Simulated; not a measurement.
# From PBEsol to G0W0: As (buckled honeycomb monolayer), part 2 of 2

Wanted: the gap of As (buckled honeycomb monolayer) with a many-body correction, and the time that it takes.

PBEsol, then G0W0 on it, plane waves, PAW. Known limits of the many-body steps: finite bands, screening cutoff and k mesh; no spin-orbit coupling in G0W0; screening cutoff under 40 eV in some runs; crude mesh.

So far. Step 3 (Bands along the symmetry lines): Over mesh and path the gap is 1.476 eV, from k = Γ to k = (0.300, 0.000, 0.000). The least direct gap found is 2.082 eV, at k = Γ. On the 6×6×1 mesh alone the same run gives 1.480 eV, so that mesh misses an edge of PBEsol: 1.480 − 1.476 = +0.004 eV. The program's warnings for this run: xc potential rough in thin density.

In doubt: masses and optical values from hybrid runs of this build are listed as unsure (in some of the runs), which bears on the screening that GW takes from such a start.

### Step 4. One-shot GW

G0W0 replaces the xc potential by a self-energy built once from the orbitals of the start. Levels are corrected in the window of bands that the input names, at points of the mesh.

This step: G0W0 on PBEsol, plane waves, PAW; PAW set soft_1.

input.yaml

```yaml
crystal:
  lattice:
    - [3.5443329079, 0.0, 0.0]
    - [-1.7721664539, 3.0694823377, 0.0]
    - [0.0, 0.0, 26.0]
  atoms:
    - { symbol: As, position: [0.3333333333, 0.6666666667, 0.4732851741] }
    - { symbol: As, position: [0.6666666667, 0.3333333333, 0.5267148259] }
  periodic: [true, true, false]
kpoints:
  mp_grid: { grid: [6, 6, 1] }
hamiltonian:
  xc: pbesol
  pseudopotentials: { kind: paw, paw: { folder: soft_1 }, xc_functional: pbe }
scf:
  occupations: { method: fixed }
  convergence: { dr2_threshold: 1.0e-10 }
gw:
  n_empty_bands: 548
  ecut_chi: 90.0
  qp_bands: [v2, c2]
  qp_kpoints: band_edges
  screening: { model: contour_deformation }
```

Launch:

```console
> dft run input.yaml --threads 4 --pin off --max-ram 17510MiB --backend cpu --events-out ev --progress --plain --runs-dir out
```

Numbers of over 12 decimals in the logs are rounded to 6 here.

Output:

```text
[...]
Crystal: 2 atoms, lattice volume = 282.861 Å³
Basis set: ecut = 420 eV, 5469 PW (Γ)
Bands: 19, of which v1, the nominal top of the filled ones, is band 15 counted from 1 (14 counted from 0)
Symmetry: 12 space group operations
[...]
k-points: 7 of 36
[...]
SCF iter   8: F=-9625.833385 eV  HF=-9625.833385 eV  |F-HF|=1.02e-10  |Δ(HF+E_count)|=  3.06e-10  Δρ=1.35e-7  dr2=3.24e-11  ethr=1.00e-12  ⟨swp⟩=13.6  Hψ=833  notcnv=0
SCF 1 converged in 8 iterations: F = -9625.833385 eV  dr2 = 3.24e-11
[...]
G₀W₀ screening: q 1/7
[... further progress lines ...]
SCF converged after 8 iterations
Free energy (F): -9625.833385 eV
[...]
Internal energy: -9625.833385 eV  (E = F + TS)
E sigma→0 (E₀):  -9625.833385 eV
Fermi energy:    -5.283630 eV
[...]
--- Band table (eV; the first three rows and the last of 7) ---
  k-point 0: bands = [... 11 lower, -12.6499, -6.0557, -5.2836, -5.2836, -3.2011, -1.7437, -1.7437, -0.4671]
  k-point 1: bands = [... 11 lower, -12.5986, -7.6505, -5.9981, -5.8832, -3.0511, -1.0814, -1.0813, 0.0240]
  k-point 2: bands = [... 11 lower, -13.2922, -9.1974, -6.9286, -6.1755, -3.8040, -1.5289, -0.6991, 1.0814]
  k-point 6: bands = [... 11 lower, -15.4070, -9.9706, -7.4492, -7.4492, -3.5033, -0.7321, -0.7321, 2.7656]
--- G₀W₀: contour deformation, 7 samples at zero and on the imaginary axis and 2 off it, 36 q-points, 548 empty bands' worth ---
  eigenvalues of the whole cell's RPA ε∞ on this k-mesh (on a slab, of 1 + 4πα/V) = 1.1440, 3.9338, 3.9338; static W/v taken at q = 0 is 0.481962
  gw.qp_kpoints: band_edges: 7 of 7 stored k-points solved, in 1 pass; an edge of the gap read off the rows below is read off those points alone
    ik  band        ε_KS         Σx   Σc(E_QP)       V_xc       Z   E_QP_lin       E_QP  E_QP is
     0    14     -5.2836   -16.4578     0.7410   -15.2179  0.7331    -5.7891    -5.7824  root
     0    15     -5.2836   -16.4578     0.7410   -15.2179  0.7331    -5.7891    -5.7824  root
     0    16     -3.2011    -9.8956    -3.6557   -14.1911  0.7472    -2.5489    -2.5615  root
     0    17     -1.7437    -9.7799    -4.0518   -14.3917  0.7037    -1.1742    -1.1838  root
     1    14     -5.9981   -16.2700     0.9775   -14.7710  0.7270    -6.5280    -6.5196  root
     1    15     -5.8832   -14.0999     1.2919   -12.1198  0.7165    -6.5891    -6.5714  root
     1    16     -3.0511    -9.2108    -3.5463   -13.2882  0.7350    -2.5111    -2.5202  root
     1    17     -1.0813    -9.0194    -4.0519   -13.6022  0.7110    -0.5477    -0.5504  root
     2    14     -6.9286   -16.3361     1.3980   -14.3805  0.7148    -7.4979    -7.4862  root
     2    15     -6.1755   -15.3566     1.2753   -13.4788  0.7125    -6.7914    -6.7780  root
     2    16     -3.8040    -8.3034    -3.1863   -11.9082  0.7438    -3.3807    -3.3855  root
     2    17     -1.5289    -7.2148    -3.9619   -11.6004  0.7160    -1.0998    -1.1052  root
     3    14     -7.2829   -16.3916     1.5610   -14.2587  0.7112    -7.8660    -7.8548  root
     3    15     -7.0578   -15.1102     1.6042   -12.9037  0.6951    -7.6786    -7.6601  root
     3    16     -3.4185    -8.5491    -3.5007   -12.5132  0.7409    -2.9487    -2.9551  root
     3    17     -2.2890    -7.4459    -3.4994   -11.3213  0.7274    -1.9073    -1.9130  root
     4    14     -7.7098   -15.7704     1.5568   -13.6718  0.6995    -8.2560    -8.2515  root
     4    15     -5.8202   -15.0328     1.2284   -13.1642  0.7173    -6.4744    -6.4603  root
     4    16     -2.5647    -8.3504    -3.4607   -12.2514  0.7303    -2.1181    -2.1244  root
     4    17     -1.7967    -9.0256    -3.9786   -13.5393  0.7090    -1.2532    -1.2616  root
     5    14     -8.2406   -15.7114     2.1002   -13.0278  0.6884    -8.8439    -8.8241  root
     5    15     -6.6311   -15.5783     1.4719   -13.5053  0.7057    -7.2488    -7.2322  root
     5    16     -2.7354    -7.8907    -3.4666   -11.7818  0.7300    -2.3046    -2.3110  root
     5    17     -1.8135    -8.1038    -3.8662   -12.4306  0.7142    -1.3477    -1.3529  root
     6    14     -7.4492   -15.8656     1.8686   -13.4090  0.6878    -8.0589    -8.0372  root
     6    15     -7.4492   -15.8656     1.8686   -13.4090  0.6878    -8.0589    -8.0372  root
     6    16     -3.5033    -7.5574    -3.2972   -11.2726  0.7376    -3.0803    -3.0853  root
     6    17     -0.7321    -7.6822    -4.1788   -12.3189  0.6983    -0.2826    -0.2743  root
```

Elapsed: 3.6 min, on 4 threads of Arm Neoverse V1, shared host; peak memory 3.1 GiB.

This step gave:

```
bands summed                                    : 563
plane waves in the screening matrix             : 551
q-points in the mesh                            : 36
G0W0 gap over the corrected points              : 2.397 eV
k of the valence top                            : 0, 0, 0
k of the conduction bottom                      : 0, 0.3333, 0
starting gap on the mesh                        : 1.480 eV
Z at the valence top                            : 0.7331
Z at the conduction bottom                      : 0.7438
least direct G0W0 gap over the corrected points : 3.221 eV
```

Over all 7 irreducible mesh points the G0W0 gap is 2.397 eV, from k = Γ to k = (0.000, 0.333, 0.000). The PBEsol gap of this run on the mesh is 1.480 eV. The two states that bound the G0W0 gap lie that far apart at the start, so the correction of the gap is 2.397 − 1.480 = +0.917 eV.

Labels follow the order of the start: v1 is the top filled band, c1 the lowest empty one; levels that stay degenerate share a row, the window can cut a multiplet, doubted levels are not marked in this list, bands outside the window were not corrected, and the list may be a part of the corrected levels. Levels before and after the correction, in eV, zero at the valence-band top of each column:

```
           conduction bottom  valence top
Kohn-Sham               1.48         0.00
     G0W0               2.40         0.00
```

|  | level | occupation | energy (eV) |
| --- | --- | --- | --- |
| Kohn-Sham | Γ v2-v1 | 2 | 0.000 |
| Kohn-Sham | Γ c1 | 0 | 2.082 |
| Kohn-Sham | Γ c2 | 0 | 3.540 |
| Kohn-Sham | (0 0.333 0) v2 | 2 | -1.645 |
| Kohn-Sham | (0 0.333 0) v1 | 2 | -0.892 |
| Kohn-Sham | (0 0.333 0) c1 | 0 | 1.480 |
| Kohn-Sham | (0 0.333 0) c2 | 0 | 3.755 |
| G0W0 | Γ v2-v1 | 2 | 0.000 |
| G0W0 | Γ c1 | 0 | 3.221 |
| G0W0 | Γ c2 | 0 | 4.599 |
| G0W0 | (0 0.333 0) v2 | 2 | -1.704 |
| G0W0 | (0 0.333 0) v1 | 2 | -0.996 |
| G0W0 | (0 0.333 0) c1 | 0 | 2.397 |
| G0W0 | (0 0.333 0) c2 | 0 | 4.677 |

The parts of the quasiparticle energy for the two states that bound the G0W0 gap, in eV on the run's own scale (QP = start + Σx + Σc − Vxc, with Σc at the quasiparticle energy):

| edge | k | band | start | Σx | Σc | Vxc | Z | QP |
| --- | --- | --- | --- | --- | --- | --- | --- | --- |
| valence top | Γ | 14 | −5.284 | −16.458 | 0.741 | −15.218 | 0.733 | −5.782 |
| conduction bottom | (0.000, 0.333, 0.000) | 16 | −3.804 | −8.303 | −3.186 | −11.908 | 0.744 | −3.385 |

### Step 5. Spin-orbit coupling

This run has two-component orbitals with spin-orbit coupling.

This step: DFT, PBEsol with spin-orbit coupling, plane waves, PAW; PAW set soft_1.

input.yaml

```yaml
crystal:
  lattice:
    - [3.5443329079, 0.0, 0.0]
    - [-1.7721664539, 3.0694823377, 0.0]
    - [0.0, 0.0, 26.0]
  atoms:
    - { symbol: As, position: [0.3333333333, 0.6666666667, 0.4732851741] }
    - { symbol: As, position: [0.6666666667, 0.3333333333, 0.5267148259] }
  periodic: [true, true, false]
kpoints:
  mp_grid: { grid: [9, 9, 1] }
  band_path:
    path:
      - [0, 0, 0]
      - [0.5, 0, 0]
      - [0.3333333333333, 0.3333333333333, 0]
      - [0, 0, 0]
    npoints: 10
hamiltonian:
  xc: pbesol
  pseudopotentials: { kind: paw_fr, paw: { folder: soft_1 }, xc_functional: pbe }
scf:
  occupations: { method: fixed }
  n_extra_bands: 8
magnetization:
  noncollinear: true
  spin_orbit: true
output:
  eigenvalues: true
  forces: true
  stress: true
```

Output:

```text
[...]
non-collinear run that drives no moment, with spin-orbit: no starting moment large enough to seed its density (crystal.atoms[].spin), no starting occupations that ask for one, no magnetisation constraint and no magnetic field, so the semilocal B_xc is pinned to zero
Crystal: 2 atoms, lattice volume = 282.861 Å³
Basis set: ecut = 420 eV, 5469 PW (Γ), exchange–correlation on 48×48×360 points (8 copies of the dense FFT grid, shifted against one another)
Bands: 38, of which v1, the nominal top of the filled ones, is band 30 counted from 1 (29 counted from 0)
Symmetry: 12 space group operations + 12 with time reversal
[...]
k-points: 12 of 81
Projection manifold: j_resolved (fully-relativistic pseudo-atomic orbitals)
[...]
SCF iter   6: F=-9626.099412 eV  HF=-9626.099412 eV  |F-HF|=5.95e-8  |Δ(HF+E_count)|=   1.30e-6  Δρ=3.61e-6  dr2=8.46e-8  dr2_m=0.00e0 (ungated)  ethr=3.33e-10  |M|=0.00e0 ∫|m|=0.00e0 μB  |m|>n=0.0e0 m-floor=0.0e0 τ_xc=0.0e0  ⟨swp⟩=25.5  Hψ=2222  notcnv=0
SCF 1 converged in 6 iterations: F = -9626.099412 eV  dr2 = 8.46e-8
[...]
SCF converged after 6 iterations
Magnetization: |M| = 0.0000 μB,  M = (+0.0000, +0.0000, +0.0000) μB
Absolute magnetization: 0.0000 μB (∫|m|)
  site 0: m = (+0.0000, +0.0000, +0.0000) μB, |m| = 0.0000 μB  (R = 1.02 Å)
  site 1: m = (+0.0000, +0.0000, +0.0000) μB, |m| = 0.0000 μB  (R = 1.02 Å)
Free energy (F): -9626.099412 eV
[...]
Internal energy: -9626.099412 eV  (E = F + TS)
E sigma→0 (E₀):  -9626.099412 eV
Fermi energy:    -5.172975 eV
[...]
--- Forces (eV/Å), atoms counted from 1 ---
  atom   1  As    -0.00000000     0.00000000    -0.00038437
  atom   2  As     0.00000000     0.00000000     0.00038437
  max |Σ_I F_I| component: 4.34e-19 eV/Å
--- 2D stress c σ (N/m, compression-positive) ---
        0.015510      -0.000000       0.000000
       -0.000000       0.015510       0.000000
        0.000000       0.000000       0.000000
  P = ½ c Tr σ = 0.0155 N/m
--- Band table (eV; the first three rows and the last of 12) ---
  k-point 0: bands = [... 26 lower, -5.4001, -5.4001, -5.1730, -5.1730, -3.2235, -3.2235, -1.8772 (-1.8772°), -1.8772 (-1.8772°), ... 4 higher]
  k-point 1: bands = [... 26 lower, -5.9964, -5.9964, -5.6419, -5.6419, -2.6660, -2.6660, -1.6479 (-1.6479°), -1.6479 (-1.6479°), ... 4 higher]
  k-point 2: bands = [... 26 lower, -6.3839, -6.3839, -5.8308, -5.8308, -3.5046, -3.5046, -0.9391 (-0.9391°), -0.9391 (-0.9391°), ... 4 higher]
  k-point 11: bands = [... 26 lower, -7.5008, -7.5008, -7.4288, -7.4288, -3.5179, -3.5179, -0.7835, -0.7835, ... 4 higher]
  ° read free of the cell's end (the report's vacuum.weakly_bound_levels)
```

Run time: 20 s. Hardware: 4 threads; peak memory 1.1 GiB.

Numbers from this step:

```yaml
filled_bands: 30
gap: 1.351 eV
valence_top_at: Γ
conduction_bottom_at: k = (0.300, 0.000, 0.000)
least_direct_gap: 1.949 eV
cell_height: 26.00 Å
thickness_between_outer_atoms: 1.389 Å
ionisation_potential_top_face: 5.173 eV
electron_affinity_top_face: 3.822 eV
```

Over mesh and path the gap is 1.351 eV, from k = Γ to k = (0.300, 0.000, 0.000). The least direct gap found is 1.949 eV, at k = Γ. On the 9×9×1 mesh alone the same run gives 1.355 eV, so that mesh misses an edge of PBEsol+SOC: 1.355 − 1.351 = +0.004 eV. PBEsol+SOC against PBEsol: 1.351 − 1.476 = −0.125 eV. The runs also differ in mesh (6×6×1 and 9×9×1), so how much of this comes from spin-orbit coupling alone is not known.

### Step 6. The runs together

Each gap is the least one over the points named; times are wall times on shared hosts, not benchmarks. A G0W0 time includes the run's own self-consistent start. Rows marked * are further runs, not shown as steps, whose inputs differ from the G0W0 step on the same start in the columns given; solver thresholds can differ too.

```csv
level,mesh,"files, cutoff","bands summed, screening",points,gap (eV),valence top,conduction bottom,least direct gap (eV),time
PBEsol,6×6×1,"soft_1 PAW, 420 eV",-,mesh and path,1.476,Γ,"(0.300, 0.000, 0.000)",2.082,2.1 s
PBEsol+SOC,9×9×1,"soft_1 PAW, 420 eV",-,mesh and path,1.351,Γ,"(0.300, 0.000, 0.000)",1.949,20 s
G0W0@PBEsol*,6×6×1,"soft_1 PAW, 420 eV","105, 27 eV",all 7 irreducible mesh points,2.088,Γ,"(0.000, 0.333, 0.000)",3.014,13 s
G0W0@PBEsol*,6×6×1,"soft_1 PAW, 420 eV","269, 54 eV",all 7 irreducible mesh points,2.247,Γ,"(0.000, 0.333, 0.000)",3.127,45 s
G0W0@PBEsol,6×6×1,"soft_1 PAW, 420 eV","563, 90 eV",all 7 irreducible mesh points,2.397,Γ,"(0.000, 0.333, 0.000)",3.221,3.6 min
G0W0@PBEsol*,6×6×1,"soft_1 PAW, 420 eV","1022, 135 eV",all 7 irreducible mesh points,2.451,Γ,"(0.000, 0.333, 0.000)",3.227,17 min
G0W0@PBEsol*,9×9×1,"soft_1 PAW, 420 eV","269, 54 eV",10 of 12 irreducible mesh points,2.329,Γ,"(0.000, 0.333, 0.000)",3.204,2.3 min
G0W0@PBEsol*,3×3×1,"soft_1 PAW, 420 eV","269, 54 eV",all 3 irreducible mesh points,1.848,Γ,"(0.000, 0.333, 0.000)",2.739,10 s
```

### Step 7. Results

```yaml
pbesol_gap_over_mesh_and_path: 1.476 eV, from k = Γ to k = (0.300, 0.000, 0.000)
g0w0_pbesol_gap_over_all_7_irreducible_mesh_points: 2.397 eV, from k = Γ to k = (0.000, 0.333, 0.000)
pbesol_soc_gap_over_mesh_and_path: 1.351 eV
estimated_limit_in_bands_and_cutoff_on_this_mesh: 2.517 eV
gw_settings: 6×6×1 mesh, 548 empty bands, screening to 90 eV, PAW set soft_1 files
known_limits: finite bands, screening cutoff and k mesh; no spin-orbit coupling in G0W0; screening cutoff under 40 eV in some runs; crude mesh
```

What this shows: Over all 7 irreducible mesh points the G0W0 gap is 2.397 eV, from k = Γ to k = (0.000, 0.333, 0.000). The PBEsol gap of this run on the mesh is 1.480 eV. The two states that bound the G0W0 gap lie that far apart at the start, so the correction of the gap is 2.397 − 1.480 = +0.917 eV. The valence state moves by −5.782 − (−5.284) = −0.498 eV and the conduction state by −3.385 − (−3.804) = +0.419 eV, on the run's own scale; with 105 bands the edge states move by +0.181 and +0.790 eV, so the split between the edges depends on the bands and cutoff. Over mesh and path, PBEsol puts the conduction bottom at k = (0.300, 0.000, 0.000), where no G0W0 correction was computed. The G0W0 gap over the whole zone is therefore not known from this run; at its settings it can only be equal to or under the 2.397 eV found, and no correction is carried over from another point. For the start itself the gap is 1.476 eV over mesh and path and 1.480 eV on the mesh of the G0W0 run. From 105 bands and 27 eV to 1022 bands and 135 eV the gap moves by 2.451 − 2.088 = +0.363 eV (rung by rung 2.088, 2.247, 2.397, 2.451 eV); bands and screening cutoff rise together, so their parts are not told apart. A line in one over the bands through the two highest rungs gives 2.451 + (2.451 − 2.397) × 563 / (1022 − 563) = 2.517 eV, and through the pair below 2.397 + (2.397 − 2.247) × 269 / (563 − 269) = 2.534 eV. The two agree within 0.03 eV and the same two states bound the gap in each rung, so 2.517 eV is taken as an estimate of the limit on this mesh. With the 9×9×1 mesh in place of the 6×6×1 mesh and all else as in the G0W0@PBEsol row with 269 bands, the gap differs by 2.329 − 2.247 = +0.082 eV, and that of the start by 1.484 − 1.480 = +0.004 eV. With the 3×3×1 mesh in place of the 6×6×1 mesh and all else as in the G0W0@PBEsol row with 269 bands, the gap differs by 1.848 − 2.247 = −0.399 eV, and that of the start by 1.434 − 1.480 = −0.046 eV. G0W0 on other starts in this series, not shown as steps and not all at these settings: 2.698 eV on HSE06 (6×6×1, soft_1 PAW, 269 bands, 54 eV). PBEsol+SOC against PBEsol: 1.351 − 1.476 = −0.125 eV. The runs also differ in mesh (6×6×1 and 9×9×1), so how much of this comes from spin-orbit coupling alone is not known. What spin-orbit coupling does to the G0W0 levels was not computed, so no sum with the G0W0 gap is formed. The G0W0 runs are scalar-relativistic. G0W0 is shown with one set of atomic data (soft_1 PAW), so the error from the files is not known here. A screening cutoff under 40 eV is crude: G0W0@PBEsol with 105 bands at 27 eV. The 3×3×1 mesh is crude for this cell: the images of its supercell lie only 11 Å apart.

[Paths, hosts, dates, memory and timing lines, banners, echoed tables and standing remarks are left out of the program output.]

[Logs are printed without paths, hosts, clocks, repeated set-up lines and the standing remarks that a program may print on its own settings, such as how far it seeks lower states.]

[Runs of the session that timed out or met a known fault of the program may be left out.]

[Cells called generated may have been cut or substituted from an entry of the Crystallography Open Database or the Materials Project.]

[Hosts, paths, dates, database ids (printed as entryN), source tags and the programs' standing remarks are cut or masked in the printed files.]
